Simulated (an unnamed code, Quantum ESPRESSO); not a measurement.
# Gate doping of 2H-WOS, 2 layers, AB stacking, part 3 of 9

Aim: where the induced charge goes and how the bands change when 2H-WOS, 2 layers, AB stacking is doped by a gate.

Quantum ESPRESSO 7.5; plane-wave DFT, PBEsol, GBRV ultrasoft pseudopotentials; geometry by the unnamed code with PAW datasets.

So far. Step 3 (Self-consistent run: neutral sheet, no gate): The run needed 25 iterations to bring the estimated error under 1e-07 Ry.

**6. Bands along a path: neutral sheet, no gate**

A bands run reads the converged density and follows the path given under K_POINTS.

The input, g0.bands.in:

```
&control
  prefix = 'g0.bands'
  outdir = './out'
  pseudo_dir = './pseudo'
  calculation = 'bands'
  tefield = .true.
  dipfield = .true.
/
&system
  ibrav = 0
  nat = 6
  ntyp = 3
  ecutwfc = 40
  ecutrho = 200
  occupations = 'smearing'
  smearing = 'fd'
  degauss = 0.004
  edir = 3
  emaxpos = 0.173041
  eopreg = 0.01
  eamp = 0.0
  nbnd = 32
/
&electrons
  conv_thr = 1e-07
  mixing_beta = 0.4
  electron_maxstep = 120
  mixing_mode = 'local-TF'
/
ATOMIC_SPECIES
  S   32.0600  s_pbesol_v1.4.uspp.F.UPF
  W   183.8400  w_pbesol_v1.2.uspp.F.UPF
  O   15.9990  o_pbesol_v1.2.uspp.F.UPF
CELL_PARAMETERS angstrom
  2.98865459685019 0.00000000000000 -0.00000000000000
  -1.49432729842510 2.58825080400941 0.00000000000000
  -0.00000000000000 0.00000000000000 31.34440771600000
ATOMIC_POSITIONS crystal
  S   0.333333333333 0.666666666667 0.366239957312
  W   -0.000000000000 -0.000000000000 0.418428826952
  O   0.333333333333 0.666666666667 0.455704283434
  S   0.666666666667 0.333333333333 0.545751728520
  W   0.333333333333 0.666666666667 0.597887905060
  O   0.666666666667 0.333333333333 0.635197217023
K_POINTS crystal_b
4
  0.0000000000 0.0000000000 0.0000000000 14
  0.5000000000 0.0000000000 0.0000000000 14
  0.3333333333 0.3333333333 0.0000000000 14
  0.0000000000 0.0000000000 0.0000000000 1
```

Started as:

```sh
cp -r out/g0.save out/g0.bands.save
cp out/g0.xml out/g0.bands.xml
OMP_NUM_THREADS=1 mpirun -n 4 pw.x -nk 4 -in g0.bands.in > g0.bands.out
```

What it wrote:

```text
[banner, memory and clock lines left out]
Program PWSCF v.7.5 starts

          URL

     Presently no symmetry can be used with electric field

     Atomic positions and unit cell read from directory:
     ./out/g0.bands.save/

     G-vector sticks info

     bravais-lattice index     =            0
     lattice parameter (alat)  =       5.6477  a.u.
     unit-cell volume          =    1636.2089 (a.u.)^3
     number of atoms/cell      =            6
     number of atomic types    =            3
     number of electrons       =        52.00
     number of Kohn-Sham states=           32
     kinetic-energy cutoff     =      40.0000  Ry
     charge density cutoff     =     200.0000  Ry
     Exchange-correlation= SLA  PW   PSX  PSC
                           (   1   4  10   8   0   0   0)

     celldm(1)=   5.647739  celldm(2)=   0.000000  celldm(3)=   0.000000
     celldm(4)=   0.000000  celldm(5)=   0.000000  celldm(6)=   0.000000

     crystal axes: (cart. coord. in units of alat)
               a(1) = (   1.000000   0.000000  -0.000000 )
               a(2) = (  -0.500000   0.866025   0.000000 )
               a(3) = (  -0.000000   0.000000  10.487799 )

     reciprocal axes: (cart. coord. in units 2 pi/alat)
               b(1) = (  1.000000  0.577350  0.000000 )
               b(2) = ( -0.000000  1.154701 -0.000000 )
               b(3) = (  0.000000  0.000000  0.095349 )

     PseudoPot. # 1 for S  read from file:
     ./pseudo/s_pbesol_v1.4.uspp.F.UPF
     Pseudo is Ultrasoft + core correction, Zval =  6.0
     Generated by new atomic code, or converted to UPF format
     Using radial grid of  907 points,  6 beta functions with:
                l(1) =   0
                l(2) =   0
                l(3) =   1
                l(4) =   1
                l(5) =   2
                l(6) =   2
     Q(r) pseudized with  8 coefficients,  rinner =    1.300   1.300   1.300
                                                       1.300   1.300

     PseudoPot. # 2 for W  read from file:
     ./pseudo/w_pbesol_v1.2.uspp.F.UPF
     Pseudo is Ultrasoft + core correction, Zval = 14.0
     Generated by new atomic code, or converted to UPF format
     Using radial grid of  923 points,  8 beta functions with:
                l(1) =   0
                l(2) =   0
                l(3) =   0
                l(4) =   1
                l(5) =   1
                l(6) =   2
                l(7) =   2
                l(8) =   3
     Q(r) pseudized with  6 coefficients,  rinner =    1.350   1.350   1.350
                                                       1.350   1.350   1.350
                                                       1.350

     PseudoPot. # 3 for O  read from file:
     ./pseudo/o_pbesol_v1.2.uspp.F.UPF
     Pseudo is Ultrasoft + core correction, Zval =  6.0
     Generated by new atomic code, or converted to UPF format
     Using radial grid of  737 points,  5 beta functions with:
                l(1) =   0
                l(2) =   0
                l(3) =   1
                l(4) =   1
                l(5) =   2
     Q(r) pseudized with  8 coefficients,  rinner =    0.900   0.900   0.900
                                                       0.900   0.900

     atomic species   valence    mass     pseudopotential
     S                 6.00    32.06000     S ( 1.00)
     W                14.00   183.84000     W ( 1.00)
     O                 6.00    15.99900     O ( 1.00)

     No symmetry found

   Cartesian axes

     site n.     atom                  positions (alat units)
         1        S      tau(   1) = (  -0.0000000   0.5773503   3.8410509  )
         2        W      tau(   2) = (   0.0000000   0.0000000   4.3883973  )
         3        O      tau(   3) = (  -0.0000000   0.5773503   4.7793348  )
         4        S      tau(   4) = (   0.5000000   0.2886751   5.7237343  )
         5        W      tau(   5) = (  -0.0000000   0.5773503   6.2705280  )
         6        O      tau(   6) = (   0.5000000   0.2886751   6.6618205  )

     number of k points=    43  Fermi-Dirac smearing, width (Ry)=  0.0040
                       cart. coord. in units 2pi/alat
        k(    1) = (   0.0000000   0.0000000   0.0000000), wk =   0.0465116
        k(    2) = (   0.0357143   0.0206197   0.0000000), wk =   0.0465116
        k(    3) = (   0.0714286   0.0412393   0.0000000), wk =   0.0465116
        k(    4) = (   0.1071429   0.0618590   0.0000000), wk =   0.0465116
        k(    5) = (   0.1428571   0.0824786   0.0000000), wk =   0.0465116
        k(    6) = (   0.1785714   0.1030983   0.0000000), wk =   0.0465116
        k(    7) = (   0.2142857   0.1237179   0.0000000), wk =   0.0465116
        k(    8) = (   0.2500000   0.1443376   0.0000000), wk =   0.0465116
        k(    9) = (   0.2857143   0.1649572   0.0000000), wk =   0.0465116
        k(   10) = (   0.3214286   0.1855769   0.0000000), wk =   0.0465116
        k(   11) = (   0.3571429   0.2061965   0.0000000), wk =   0.0465116
        k(   12) = (   0.3928571   0.2268162   0.0000000), wk =   0.0465116
        k(   13) = (   0.4285714   0.2474358   0.0000000), wk =   0.0465116
        k(   14) = (   0.4642857   0.2680555   0.0000000), wk =   0.0465116
        k(   15) = (   0.5000000   0.2886751   0.0000000), wk =   0.0465116
        k(   16) = (   0.4880952   0.3092948   0.0000000), wk =   0.0465116
        k(   17) = (   0.4761905   0.3299144   0.0000000), wk =   0.0465116
        k(   18) = (   0.4642857   0.3505341   0.0000000), wk =   0.0465116
        k(   19) = (   0.4523810   0.3711537   0.0000000), wk =   0.0465116
        k(   20) = (   0.4404762   0.3917734   0.0000000), wk =   0.0465116
        k(   21) = (   0.4285714   0.4123930   0.0000000), wk =   0.0465116
        k(   22) = (   0.4166667   0.4330127   0.0000000), wk =   0.0465116
        k(   23) = (   0.4047619   0.4536324   0.0000000), wk =   0.0465116
        k(   24) = (   0.3928571   0.4742520   0.0000000), wk =   0.0465116
        k(   25) = (   0.3809524   0.4948717   0.0000000), wk =   0.0465116
        k(   26) = (   0.3690476   0.5154913   0.0000000), wk =   0.0465116
        k(   27) = (   0.3571429   0.5361110   0.0000000), wk =   0.0465116
        k(   28) = (   0.3452381   0.5567306   0.0000000), wk =   0.0465116
        k(   29) = (   0.3333333   0.5773503   0.0000000), wk =   0.0465116
        k(   30) = (   0.3095238   0.5361110   0.0000000), wk =   0.0465116
        k(   31) = (   0.2857143   0.4948717   0.0000000), wk =   0.0465116
        k(   32) = (   0.2619048   0.4536324   0.0000000), wk =   0.0465116
        k(   33) = (   0.2380952   0.4123930   0.0000000), wk =   0.0465116
[...]
k = 0.4167 0.4330 0.0000 (  7000 PWs)   bands (ev):

   -75.3231 -73.9073 -39.9005 -39.5536 -39.5448 -38.4820 -38.1357 -38.1288
   -19.3443 -17.8735 -13.6505 -12.2331  -7.7667  -7.1556  -6.3827  -5.9843
    -5.6772  -5.2505  -4.5644  -4.2111  -3.7979  -3.5793  -2.7542  -2.1746
    -1.5774  -0.1619   1.6325   2.5687   3.0559   3.5354   3.6544   4.0264

          k = 0.4048 0.4536 0.0000 (  6974 PWs)   bands (ev):

   -75.3225 -73.9068 -39.8854 -39.5799 -39.5432 -38.4669 -38.1619 -38.1273
   -19.3353 -17.8646 -13.6093 -12.1920  -7.6860  -7.1885  -6.3087  -5.9606
    -5.7087  -5.1910  -4.5534  -4.4642  -3.7582  -3.5830  -3.0117  -2.1905
    -1.5615  -0.1423   1.5256   2.5854   2.9504   3.5381   3.7355   4.0336

          k = 0.3929 0.4743 0.0000 (  6960 PWs)   bands (ev):

   -75.3219 -73.9062 -39.8690 -39.6076 -39.5414 -38.4506 -38.1895 -38.1256
   -19.3268 -17.8561 -13.5681 -12.1509  -7.6370  -7.1791  -6.2545  -5.9460
    -5.6998  -5.1530  -4.7130  -4.5152  -3.7412  -3.5967  -3.2335  -2.2105
    -1.5467  -0.1247   1.4193   2.5944   2.8459   3.5207   3.8614   4.0358

          k = 0.3810 0.4949 0.0000 (  6958 PWs)   bands (ev):

   -75.3214 -73.9057 -39.8516 -39.6356 -39.5399 -38.4332 -38.2175 -38.1240
   -19.3191 -17.8484 -13.5292 -12.1120  -7.6301  -7.1174  -6.2283  -5.9433
    -5.6448  -5.1916  -4.8525  -4.4945  -3.7558  -3.6746  -3.3493  -2.2352
    -1.5300  -0.1064   1.3182   2.5973   2.7469   3.5115   3.9843   4.0435

          k = 0.3690 0.5155 0.0000 (  6958 PWs)   bands (ev):

   -75.3210 -73.9052 -39.8339 -39.6625 -39.5385 -38.4154 -38.2444 -38.1227
   -19.3126 -17.8420 -13.4947 -12.0775  -7.6499  -7.0222  -6.2277  -5.9425
    -5.5742  -5.3226  -4.8673  -4.4773  -3.8671  -3.7468  -3.3527  -2.2630
    -1.5104  -0.0864   1.2281   2.5970   2.6587   3.5106   4.0169   4.1315

          k = 0.3571 0.5361 0.0000 (  6946 PWs)   bands (ev):

   -75.3206 -73.9049 -39.8168 -39.6865 -39.5374 -38.3984 -38.2684 -38.1215
   -19.3076 -17.8371 -13.4670 -12.0498  -7.6761  -6.9213  -6.2402  -5.9452
    -5.5790  -5.3811  -4.8426  -4.4716  -4.0140  -3.7766  -3.3236  -2.2905
    -1.4898  -0.0660   1.1555   2.5864   2.5976   3.5145   4.0159   4.2316

          k = 0.3452 0.5567 0.0000 (  6916 PWs)   bands (ev):

   -75.3204 -73.9046 -39.8028 -39.7047 -39.5366 -38.3844 -38.2866 -38.1208
   -19.3045 -17.8340 -13.4487 -12.0315  -7.6963  -6.8417  -6.2530  -5.9600
    -5.6534  -5.3337  -4.8234  -4.4812  -4.1058  -3.7987  -3.2968  -2.3117
    -1.4727  -0.0494   1.1076   2.5400   2.5971   3.5194   4.0147   4.2985

          k = 0.3333 0.5774 0.0000 (  6924 PWs)   bands (ev):

   -75.3203 -73.9046 -39.7973 -39.7118 -39.5366 -38.3788 -38.2937 -38.1207
   -19.3034 -17.8329 -13.4421 -12.0249  -7.7041  -6.8108  -6.2584  -5.9729
    -5.6804  -5.3075  -4.8178  -4.4909  -4.1323  -3.8077  -3.2862  -2.3200
    -1.4657  -0.0426   1.0906   2.5233   2.5975   3.5216   4.0144   4.3214

          k = 0.3095 0.5361 0.0000 (  6946 PWs)   bands (ev):

   -75.3207 -73.9049 -39.8132 -39.6890 -39.5377 -38.3947 -38.2709 -38.1219
   -19.3080 -17.8375 -13.4721 -12.0549  -7.6677  -6.9143  -6.2269  -5.9139
    -5.6089  -5.3867  -4.8514  -4.4321  -4.0637  -3.7661  -3.3296  -2.2837
    -1.5015  -0.0776   1.1582   2.5897   2.5908   3.5094   4.0112   4.2437

          k = 0.2857 0.4949 0.0000 (  6938 PWs)   bands (ev):

   -75.3219 -73.9061 -39.8327 -39.6459 -39.5414 -38.4143 -38.2278 -38.1255
   -19.3225 -17.8517 -13.5679 -12.1507  -7.5527  -7.0875  -6.1220  -5.8584
    -5.6153  -5.2926  -4.9581  -4.3526  -3.8866  -3.6567  -3.4201  -2.1944
    -1.6027  -0.1789   1.3201   2.5618   2.7458   3.4645   3.9910   4.0923

          k = 0.2619 0.4536 0.0000 (  6966 PWs)   bands (ev):

   -75.3240 -73.9083 -39.8386 -39.5990 -39.5483 -38.4202 -38.1809 -38.1324
   -19.3473 -17.8763 -13.7290 -12.3118  -7.3845  -7.1811  -5.9844  -5.8535
    -5.6903  -5.0927  -4.9592  -4.3659  -3.7190  -3.5083  -3.4233  -2.0968
    -1.7254  -0.3072   1.4610   2.5244   2.8618   3.3689   3.9547   3.9918

          k = 0.2381 0.4124 0.0000 (  6982 PWs)   bands (ev):

   -75.3271 -73.9113 -39.8266 -39.5595 -39.5506 -38.4082 -38.1434 -38.1329
   -19.3831 -17.9116 -13.9438 -12.5265  -7.3358  -7.0011  -5.9912  -5.8798
    -5.5405  -5.1454  -4.6333  -4.4704  -3.6818  -3.4306  -3.1615  -2.0227
    -1.8144  -0.4122   1.4835   2.4989   2.8215   3.2347   3.9205   3.9666

          k = 0.2143 0.3712 0.0000 (  6956 PWs)   bands (ev):

   -75.3310 -73.9153 -39.7956 -39.5706 -39.5070 -38.3772 -38.1547 -38.0890
   -19.4301 -17.9582 -14.1930 -12.7755  -7.3122  -6.6653  -6.1506  -5.8588
    -5.2660  -5.1228  -4.6323  -4.3135  -3.6663  -3.3585  -2.8624  -1.9738
    -1.8371  -0.4618   1.4080   2.4434   2.6707   3.0836   3.8727   3.9372

          k = 0.1905 0.3299 0.0000 (  7006 PWs)   bands (ev):

   -75.3357 -73.9199 -39.7488 -39.5850 -39.4656 -38.3305 -38.1691 -38.0477
   -19.4888 -18.0163 -14.4561 -13.0382  -7.2427  -6.4239  -6.2250  -5.7784
    -5.2322  -4.8395  -4.7574  -4.0608  -3.6343  -3.2729  -2.6122  -1.9129
    -1.7961  -0.4466   1.3158   2.3183   2.5099   2.9436   3.7678   3.8537

          k = 0.1667 0.2887 0.0000 (  7006 PWs)   bands (ev):

   -75.3408 -73.9251 -39.6878 -39.6006 -39.4281 -38.2695 -38.1846 -38.0101
   -19.5585 -18.0855 -14.7144 -13.2959  -7.1529  -6.6080  -5.8902  -5.6766
    -5.2697  -4.8916  -4.4341  -3.9012  -3.5564  -3.1548  -2.4463  -1.8040
    -1.6997  -0.3607   1.2649   2.1658   2.3718   2.8452   3.6254   3.7110

          k = 0.1429 0.2474 0.0000 (  7009 PWs)   bands (ev):

   -75.3462 -73.9304 -39.6289 -39.6052 -39.3950 -38.2117 -38.1881 -37.9771
   -19.6372 -18.1639 -14.9533 -13.5341  -7.1517  -6.7071  -5.6690  -5.6342
    -5.2694  -4.8043  -4.1798  -3.7933  -3.3825  -3.0398  -2.3303  -1.6286
    -1.5895  -0.1916   1.2805   2.0332   2.2589   2.8128   3.4504   3.5471

          k = 0.1190 0.2062 0.0000 (  7023 PWs)   bands (ev):

   -75.3515 -73.9357 -39.6371 -39.5382 -39.3671 -38.2210 -38.1202 -37.9492
   -19.7214 -18.2478 -15.1630 -13.7428  -7.3298  -6.6033  -5.8208  -5.5456
    -5.1246  -4.5712  -4.0857  -3.6560  -3.1243  -2.9551  -2.1917  -1.5424
    -1.3595   0.0545   1.3657   1.9272   2.1841   2.8537   3.2109   3.4096

          k = 0.0952 0.1650 0.0000 (  7035 PWs)   bands (ev):

   -75.3563 -73.9406 -39.6519 -39.4653 -39.3443 -38.2358 -38.0473 -37.9264
   -19.8053 -18.3316 -15.3373 -13.9160  -7.5584  -6.4287  -6.0123  -5.5603
    -4.9181  -4.3295  -4.0999  -3.4531  -2.9763  -2.7804  -1.9975  -1.5150
    -1.0678   0.3330   1.5106   1.8442   2.1574   2.8877   3.0288   3.2839

          k = 0.0714 0.1237 0.0000 (  7021 PWs)   bands (ev):

   -75.3605 -73.9447 -39.6648 -39.3998 -39.3265 -38.2487 -37.9819 -37.9086
   -19.8819 -18.4081 -15.4734 -14.0511  -7.7686  -6.3416  -6.0845  -5.6194
    -4.7000  -4.1745  -4.1603  -3.2071  -2.9029  -2.5923  -1.7664  -1.4694
    -0.7996   0.5881   1.6834   1.7963   2.1726   2.6976   3.1353   3.2032

          k = 0.0476 0.0825 0.0000 (  6989 PWs)   bands (ev):

   -75.3637 -73.9479 -39.6745 -39.3480 -39.3137 -38.2584 -37.9301 -37.8959
   -19.9435 -18.4698 -15.5703 -14.1471  -7.9339  -6.4432  -5.9415  -5.6844
    -4.5003  -4.2269  -4.1285  -2.9633  -2.8101  -2.5119  -1.5348  -1.3878
    -0.6024   0.7840   1.7891   1.8113   2.2430   2.5400   3.1849   3.2451

          k = 0.0238 0.0412 0.0000 (  7005 PWs)   bands (ev):

   -75.3657 -73.9499 -39.6808 -39.3151 -39.3063 -38.2647 -37.8972 -37.8885
   -19.9836 -18.5100 -15.6282 -14.2044  -8.0390  -6.5345  -5.8029  -5.7316
    -4.3520  -4.2753  -4.1489  -2.7750  -2.7312  -2.5080  -1.3525  -1.3115
    -0.4938   0.9073   1.8150   1.8368   2.3609   2.4506   3.2270   3.2695

          k = 0.0000 0.0000 0.0000 (  6995 PWs)   bands (ev):

   -75.3663 -73.9506 -39.6830 -39.3037 -39.3037 -38.2668 -37.8858 -37.8858
   -19.9975 -18.5239 -15.6474 -14.2234  -8.0749  -6.5673  -5.7486  -5.7486
    -4.2926  -4.2926  -4.1699  -2.7015  -2.7015  -2.5170  -1.2817  -1.2817
    -0.4615   0.9498   1.8320   1.8320   2.4206   2.4206   3.2650   3.2650

     XML data file, pseudopotentials, collected wavefunctions

[key lines of the parts left out:]
Dipole field         -0.0019 Ry au,
```

Hardware: 4 MPI ranks of Intel Xeon Platinum 8488C (Sapphire Rapids), shared host.

Numbers from this step:

| Property | Result |
| --- | --- |
| valence top, on the run's zero | 0.9498 eV |
| conduction bottom, on the run's zero | 1.091 eV |
| gap by band count | 0.1408 eV |

Band numbers count within the set of bands kept for display. Electronic bands along the path, in eV, zero at the highest filled level of the SCF mesh; v1 is the highest filled band, c1 the lowest empty one:

```
  point     v4     v3     v2     v1    c1    c2    c3    c4
      Γ  -2.24  -2.24  -1.42  -0.01  0.87  0.87  1.46  1.46
halfway  -2.97  -2.64  -2.62  -1.27  0.47  0.88  1.43  2.09
      M  -3.14  -2.79  -2.33  -1.41  1.05  1.61  2.11  2.55
halfway  -3.71  -3.13  -2.54  -1.12  0.67  1.61  2.10  2.58
      K  -4.24  -3.28  -2.42  -1.00  0.13  1.57  1.64  2.56
halfway  -3.40  -2.76  -2.66  -1.32  0.31  1.21  1.41  1.89
      Γ  -2.24  -2.24  -1.42  -0.01  0.87  0.87  1.46  1.46
```

An edge by band count lies at the Fermi level or within reach of the smearing, so that band is partly filled.

Along this path the valence top lies at Γ and the conduction bottom at K.

(Part 3 of 9 ends here.)

[Logs are printed without paths, hosts, clocks, repeated set-up lines and the standing remarks that a program may print on its own settings, such as how far it seeks lower states.]

[Hosts, paths, dates, database ids (printed as entryN), source tags and the programs' standing remarks are cut or masked in the printed files.]

[Maps of the electrostatic potential energy from the unnamed code leave out the sawtooth potential of an applied field or a dipole correction, so their vacuum need not be flat; planar profiles and work functions include it.]
